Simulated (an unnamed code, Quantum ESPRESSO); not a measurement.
# STM maps of 1T-ZrS2, 1 layer, part 3 of 4

What would a tunnelling microscope show on 1T-ZrS2, 1 layer at either bias?

Quantum ESPRESSO 7.5; plane-wave DFT, PBE, GBRV ultrasoft pseudopotentials; geometry and cross-check by the unnamed code with PAW datasets.

So far. Step 2 (Geometry from the unnamed code): The relaxation lowers the energy by 55 meV an atom. Step 4 (Potential by pp.x): The vacuum is flat to 0.1 meV/Å, so its level is well defined. Inside the slab the curve depends on the local part of the pseudopotentials; only the vacuum level has a meaning of its own.

## 6. Image for the window -1 to 0 eV

Level of this step: Tersoff-Hamann image from the integrated local DOS; plane-wave DFT, PBE, GBRV ultrasoft pseudopotentials (Quantum ESPRESSO).

plot_num = 10 sums |ψ|² between emin and emax. In the Tersoff-Hamann picture the current is taken as proportional to this sum, best at low bias; filled states show at negative sample bias.

File ildos0.in:

```
&inputpp
  prefix = 'nscf'
  outdir = './out'
  filplot = 'ildos0.dat'
  plot_num = 10
  emin = -2.8278
  emax = -1.8278
/
```

Command:

```console
OMP_NUM_THREADS=1 mpirun -n 2 pp.x -in ildos0.in > ildos0.out
```

Log:

```text
[banner, memory and clock lines left out]
Program POST-PROC v.7.5 starts

          URL

     ./out/nscf.save/

     IMPORTANT: XC functional enforced from input :
     Exchange-correlation= PBE
                           (   1   4   3   4   0   0   0)
     Any further DFT definition will be discarded
     Please, verify this is what you really want

     negative rho (up, down):  6.263E-02 0.000E+00

     Calling punch_plot, plot_num =  10
     Writing data to file  ildos0.dat
     Message from routine chdens:
     namelist plot not found or invalid, exiting
```

This step gave:

| Item | Value |
| --- | --- |
| corrugation, -1 to 0 eV, current set at 2.5 Å | 0.7232 Å |
| corrugation, -1 to 0 eV, current set at 3.5 Å | 0.2859 Å |
| decay constant κ of the states from -1 to 0 eV (the density falls as exp(−2κz)) | 1.350 Å⁻¹ |

Window -1 to 0 eV. The planar mean of the window's density by height over the top atom:

| height over the top atom (Å) | planar mean of the window's density (e/Å³) |
| --- | --- |
| 1.50 | 0.00161 |
| 1.70 | 9.5e-4 |
| 1.90 | 5.6e-4 |
| 2.10 | 3.3e-4 |
| 2.30 | 1.9e-4 |
| 2.50 | 1.1e-4 |
| 2.70 | 6.7e-5 |
| 2.90 | 3.9e-5 |
| 3.10 | 2.3e-5 |
| 3.30 | 1.3e-5 |
| 3.50 | 7.7e-6 |
| 3.70 | 4.5e-6 |
| 3.90 | 2.6e-6 |
| 4.10 | 1.5e-6 |
| 4.30 | 8.7e-7 |
| 4.50 | 5.0e-7 |
| 4.70 | 2.9e-7 |
| 4.90 | 1.7e-7 |

Density over a1 and a2. Window -1 to 0 eV about the Fermi level; constant height, 2.5 Å over the top atom.

Ten even steps from '_' (0.53 × 1e-4 e/Å³) to '@' (2.70 × 1e-4 e/Å³), each cell a mean:
```
__________......::::----==============------::::....____________
________....::::----====++++++++++++====----::::....____________
____......::----==++++**************++++==----::....____________
__....::::--==++++**##############****++==----::....____________
....::----==++**####%%%%%%%%%%%%####**++==--::::....____________
..::----==++**##%%%%@@@@@@@@@@%%##****++==--::::....__________..
::::--==++**##%%%%@@@@@@@@@@@@%%##**++==--::::....__________....
::--==++**##%%%%@@@@@@@@@@@@%%##**++====--::....__________....::
----==++**##%%%%@@@@@@@@@@%%##**++++==--::......__________....::
--==++++**##%%%%%%%%%%%%####**++==----::....____________....::::
--==++++**######%%######****++==----::....______________....::::
--====++++************++++==----::::....________________....::::
----====++++++++++++++====--::::......__________________....::::
::----============------::::......______________________....::::
::::--------------::::::......__________________________......::
..::::::::::::::::........________________________________......
......................______________________________________....
______....______________________________________________________
__________________________________........______________________
______________________............................______________
__________________........::::::::::::::::::........____________
______________......::::::::------------::::::......____________
```
Columns: a1 from 0 to 0.969; rows upwards: a2 from 0 to 0.969.

Tip height over the top atom over a1 and a2. Window -1 to 0 eV about the Fermi level; constant current, set by the mean density at 2.5 Å.

Ten even steps from '0' (2.06 Å) to '9' (2.78 Å), each cell a mean:
```
00122345566677777777665544321100
01233456677778888877766554321100
12345567778888888887776554321111
23456677888999999888776544321112
44567788899999999888766543322223
45677889999999999887766543222234
56778899999999999887765433222334
66788899999999998877654432223345
67788999999999988776554322223445
67788999999999887765543222223456
67788899999988877654432111233456
67788888888887766543221111234456
67778888887776655432110011234456
66677777776665543321000001233455
56666666665554432210000011233445
55555555554433221100000011223344
44444444433322211111111112223334
33333333322222222222222222222233
22222222222223333333333322222222
11111112223334444444444333222111
00001122334455555555554443321100
00011233445566666666655543321100
```
Columns: a1 from 0 to 0.969; rows upwards: a2 from 0 to 0.969.

Density over a1 and a2. Window -1 to 0 eV about the Fermi level; constant height, 3.5 Å over the top atom.

Ten even steps from '0' (0.55 × 1e-5 e/Å³) to '9' (1.22 × 1e-5 e/Å³), each cell a mean:
```
00001122333444555544433221110000
00011223445556666555443321100000
01122344556677777665543321110000
11223455677888888766544321110000
22334567788999988766543321111111
23345677899999988765543221111111
33456788999999988765433211111112
34566789999999987654332111111122
34567889999999876543322111111223
44567889999887765433211110111223
45567788888776654332111000111223
44566777777655433221100000111233
34556666665544332211000000111223
33444555444333221100000000111223
33334443333322111000000000111222
22333333222211110000000000111122
22222222211111100000000000111111
11111111111111111111111111111111
00000011111111111111111111111110
00000011111111222222221111111100
00000011112222233333222211110000
00000011222333334433333221110000
```
Columns: a1 from 0 to 0.969; rows upwards: a2 from 0 to 0.969.

Tip height over the top atom over a1 and a2. Window -1 to 0 eV about the Fermi level; constant current, set by the mean density at 3.5 Å.

Values in Å, 12 rows by 16 columns, each cell a mean:
```
3.38 3.40 3.44 3.48 3.51 3.54 3.56 3.57 3.56 3.55 3.52 3.49 3.46 3.42 3.39 3.38
3.41 3.45 3.50 3.53 3.57 3.59 3.60 3.60 3.60 3.57 3.54 3.51 3.46 3.42 3.40 3.39
3.46 3.50 3.54 3.58 3.61 3.63 3.64 3.63 3.61 3.58 3.54 3.50 3.45 3.42 3.40 3.42
3.50 3.54 3.59 3.62 3.64 3.65 3.64 3.63 3.61 3.57 3.52 3.48 3.44 3.41 3.42 3.45
3.52 3.57 3.60 3.63 3.64 3.65 3.64 3.61 3.58 3.54 3.49 3.45 3.42 3.42 3.44 3.48
3.54 3.58 3.60 3.62 3.63 3.62 3.60 3.58 3.54 3.49 3.45 3.42 3.41 3.42 3.45 3.49
3.53 3.56 3.58 3.59 3.59 3.57 3.55 3.52 3.48 3.44 3.41 3.39 3.39 3.42 3.46 3.50
3.51 3.53 3.54 3.54 3.54 3.52 3.49 3.46 3.43 3.40 3.38 3.38 3.39 3.42 3.45 3.48
3.48 3.49 3.49 3.49 3.47 3.46 3.44 3.42 3.40 3.38 3.38 3.38 3.40 3.42 3.44 3.46
3.43 3.43 3.43 3.43 3.42 3.42 3.42 3.42 3.41 3.41 3.41 3.41 3.42 3.41 3.42 3.43
3.39 3.39 3.40 3.40 3.41 3.43 3.44 3.45 3.46 3.46 3.45 3.44 3.43 3.41 3.40 3.40
3.37 3.38 3.40 3.42 3.45 3.48 3.49 3.50 3.51 3.50 3.49 3.47 3.45 3.42 3.40 3.38
```
Columns: a1 from 0 to 0.969; rows upwards: a2 from 0 to 0.969.

Density of the states in the window in the ca plane at fractional y = 0.000, with atoms of Zr within 0.2 Å of it.

Ten even steps from '0' (-0.12 × 1e-2 Å⁻³) to '9' (1.24 × 1e-2 Å⁻³), each cell a mean:
```
00000000000000001111112635411111110000000000
00000000000000011111222222222211110000000000
00000000000000111223454212344432111000000000
00000000000000111346786312578753211000000000
00000000000000112358997312699874211000000000
00000000000000112357897312689864211000000000
00000000000000111234565212466542111000000000
00000000000000011122333212233221111000000000
00000000000000011111112434311111110000000000
00000000000000001111113705511111110000000000
```
Columns run along c (16.0 Å, from fractional 0.04 to 0.88 of the cell), rows up along a (3.7 Å). Atoms in or near the plane, at fractional coordinates: Zr at (0.50, 0.00).

Shared out to the nearest atoms, the density of the states in the window (by size) has 94 % on S; its largest share on one atom is 47 % (S3), and it takes 2 of the 3 atoms to pass 80 %.

## 7. Image for the window 0 to 1 eV

File ildos1.in:

```
&inputpp
  prefix = 'nscf'
  outdir = './out'
  filplot = 'ildos1.dat'
  plot_num = 10
  emin = -1.8278
  emax = -0.8278
/
```

Command:

```console
OMP_NUM_THREADS=1 mpirun -n 2 pp.x -in ildos1.in > ildos1.out
```

Read from the output:

```
corrugation, 0 to 1 eV, current set at 2.5 Å                                   : 0.7609 Å
corrugation, 0 to 1 eV, current set at 3.5 Å                                   : 0.7159 Å
decay constant κ of the states from 0 to 1 eV (the density falls as exp(−2κz)) : 1.359 Å⁻¹
```

Window 0 to 1 eV. The planar mean of the window's density by height over the top atom:

| height over the top atom (Å) | planar mean of the window's density (e/Å³) |
| --- | --- |
| 1.50 | 7.4e-4 |
| 1.70 | 4.3e-4 |
| 1.90 | 2.5e-4 |
| 2.10 | 1.5e-4 |
| 2.30 | 8.6e-5 |
| 2.50 | 5.0e-5 |
| 2.70 | 2.9e-5 |
| 2.90 | 1.7e-5 |
| 3.10 | 9.8e-6 |
| 3.30 | 5.7e-6 |
| 3.50 | 3.3e-6 |
| 3.70 | 1.9e-6 |
| 3.90 | 1.1e-6 |
| 4.10 | 6.7e-7 |
| 4.30 | 3.7e-7 |
| 4.50 | 1.9e-7 |
| 4.70 | 9.7e-8 |
| 4.90 | 6.7e-8 |

Density over a1 and a2. Window 0 to 1 eV about the Fermi level; constant height, 2.5 Å over the top atom.

Ten even steps from '_' (0.15 × 1e-4 e/Å³) to '@' (1.40 × 1e-4 e/Å³), each cell a mean:
```
____________....::::------============----::::......____________
________......::::--====++++++++++++====----::::....____________
______....::::--====++************++++====--::::....____________
__......::----==++****##########****++====--::::....____________
....::::--==++****##%%%%%%%%%%%%##****====--::::....____________
..::::--==++**####%%@@@@@@@@%%%%##**++==----::....____________..
::::--==++**##%%%%@@@@@@@@@@%%%%##**++==--::::....__________....
::--==++****##%%@@@@@@@@@@%%%%##**++==--::::......________....::
----==++**##%%%%@@@@@@@@%%%%##**++====--::::......______......::
--====++**####%%%%%%%%%%##****++==----::::......______......::::
--====++****############**++++==----::::......________......::::
--====++++**********++++++==----::::........________........::::
----======++++++++++====----::::::........__________........::::
::--------======--------::::::........______________........::::
::::::::::----::::::::::............________________..........::
....::::::::::::..............________________________..........
......................________..__________________..________....
__________________________________..........____________________
__________________________........................______________
______________________............................______________
__________________........::::::::::::::::::......______________
______________........::::::------------::::::......____________
```
Columns: a1 from 0 to 0.969; rows upwards: a2 from 0 to 0.969.

Tip height over the top atom over a1 and a2. Window 0 to 1 eV about the Fermi level; constant current, set by the mean density at 2.5 Å.

Ten even steps from '0' (2.07 Å) to '9' (2.82 Å), each cell a mean:
```
00011234456667777766655433210000
00122345567777887777665433210000
01234556778888888877765533210000
12345667788999998887765433210001
23456778899999999887765432110012
34567788999999999887665432111122
45677889999999998877654322111223
56778899999999998876554321112234
66788899999999988766543211112345
67788899999998887665432111123345
67788899999888776654321111123455
66778888888877665443211111223455
66777777777766554432110001223455
56666776666655433221000001223445
45555665555443322110000011123344
44444444443332211100000011122333
33333333322211111111111111112222
22222222111111111221221111111112
11111110111112222333322211111101
00000000111223334444333321110000
00000001223344555555544322110000
00000112334455666666554432210000
```
Columns: a1 from 0 to 0.969; rows upwards: a2 from 0 to 0.969.

Density over a1 and a2. Window 0 to 1 eV about the Fermi level; constant height, 3.5 Å over the top atom.

Ten even steps from '_' (0.80 × 1e-6 e/Å³) to '@' (7.29 × 1e-6 e/Å³), each cell a mean:
```
__..__..::::..--==----==++++++====++++++----====::........__..__
....__..::::::--==--==**++**++++**==**++------::::::..__........
::::::::....::--==++****####++####****====--::....::::..::......
....::::..--==++****######++**######**++====::..::........__....
__::------==++**##****##%%%%##****##**++==------::____::::::::..
::--==--==******####%%%%%%%%##**##****==----==--::::..____..::::
------==++##****##%%@@@@@@@@##**####**++------::--::....__::--::
====**++**######%%%%@@@@%%%%######++**++----::..::::::::::::..--
++++==**##****%%%%%%@@%%%%**++####==++++====--::::----::::----==
**++==++******##########****++++==++++==----------------------==
--====**##%%##**##****######++==--==----==----::--::----==------
++++==++**##**####**##**++==++++--------==--..::::::------------
**++**++++++****++++++**++++++----==::..::--------::....--==::==
==--------========------==++==--====::::----------::::====--====
----==--::------==------::--==----::::----==------::--------::--
::----::....::----::--::..::----::::::----------::::----::::::::
....::::::::......----::::::------::::------::::------::::::--::
__..::..::..____......::::----------::..----::------::::....::..
::::__..::....::____..::::::----====::--==------::::..____..::..
....__..::__..::..__::::..--==--====--======--..::::........__..
__..__....__::....----::::====----------====::::--::..::..__....
__..__..::....__..::----==++**++--==**++==----::::____..::..____
```
Columns: a1 from 0 to 0.969; rows upwards: a2 from 0 to 0.969.

Tip height over the top atom over a1 and a2. Window 0 to 1 eV about the Fermi level; constant current, set by the mean density at 3.5 Å.

Values in Å, 12 rows by 16 columns, each cell a mean:
```
3.16 3.22 3.31 3.44 3.56 3.56 3.60 3.63 3.65 3.58 3.57 3.50 3.38 3.27 3.21 3.12
3.30 3.33 3.45 3.53 3.58 3.65 3.63 3.64 3.66 3.58 3.56 3.46 3.37 3.29 3.25 3.23
3.45 3.50 3.54 3.61 3.67 3.70 3.69 3.70 3.67 3.61 3.56 3.50 3.41 3.34 3.30 3.31
3.48 3.62 3.60 3.69 3.73 3.72 3.74 3.71 3.68 3.58 3.57 3.45 3.39 3.41 3.40 3.41
3.54 3.63 3.64 3.67 3.75 3.72 3.70 3.64 3.65 3.56 3.52 3.43 3.45 3.43 3.44 3.48
3.59 3.63 3.64 3.70 3.71 3.71 3.61 3.65 3.57 3.50 3.49 3.47 3.43 3.46 3.49 3.49
3.56 3.63 3.60 3.62 3.60 3.61 3.60 3.54 3.50 3.55 3.45 3.45 3.42 3.51 3.54 3.49
3.51 3.61 3.54 3.56 3.58 3.52 3.51 3.49 3.50 3.43 3.46 3.47 3.40 3.49 3.49 3.50
3.46 3.46 3.45 3.44 3.46 3.44 3.43 3.44 3.46 3.44 3.44 3.45 3.44 3.44 3.44 3.43
3.37 3.28 3.29 3.38 3.36 3.39 3.46 3.45 3.47 3.47 3.45 3.46 3.45 3.42 3.40 3.32
3.23 3.21 3.25 3.27 3.38 3.40 3.43 3.48 3.51 3.54 3.49 3.45 3.40 3.40 3.29 3.24
3.13 3.15 3.26 3.35 3.38 3.46 3.51 3.53 3.50 3.52 3.51 3.43 3.40 3.33 3.26 3.14
```
Columns: a1 from 0 to 0.969; rows upwards: a2 from 0 to 0.969.

## 8. States from -0.3 to 0 eV

File ildos2.in:

```
&inputpp
  prefix = 'nscf'
  outdir = './out'
  filplot = 'ildos2.dat'
  plot_num = 10
  emin = -2.1278
  emax = -1.8278
/
```

Command:

```console
OMP_NUM_THREADS=1 mpirun -n 2 pp.x -in ildos2.in > ildos2.out
```

Window -0.3 to 0 eV. The planar mean of the window's density stays at 0 e/Å³ for height over the top atom from 1.5 to 4.9 Å.

The density is 0 e/Å³ all over the map of a1 and a2.

(Continued in part 4 of 4.)

[Logs are printed without paths, hosts, clocks, repeated set-up lines and the standing remarks that a program may print on its own settings, such as how far it seeks lower states.]

[Hosts, paths, dates, database ids (printed as entryN), source tags and the programs' standing remarks are cut or masked in the printed files.]

[Maps of the electrostatic potential energy from the unnamed code leave out the sawtooth potential of an applied field or a dipole correction, so their vacuum need not be flat; planar profiles and work functions include it.]
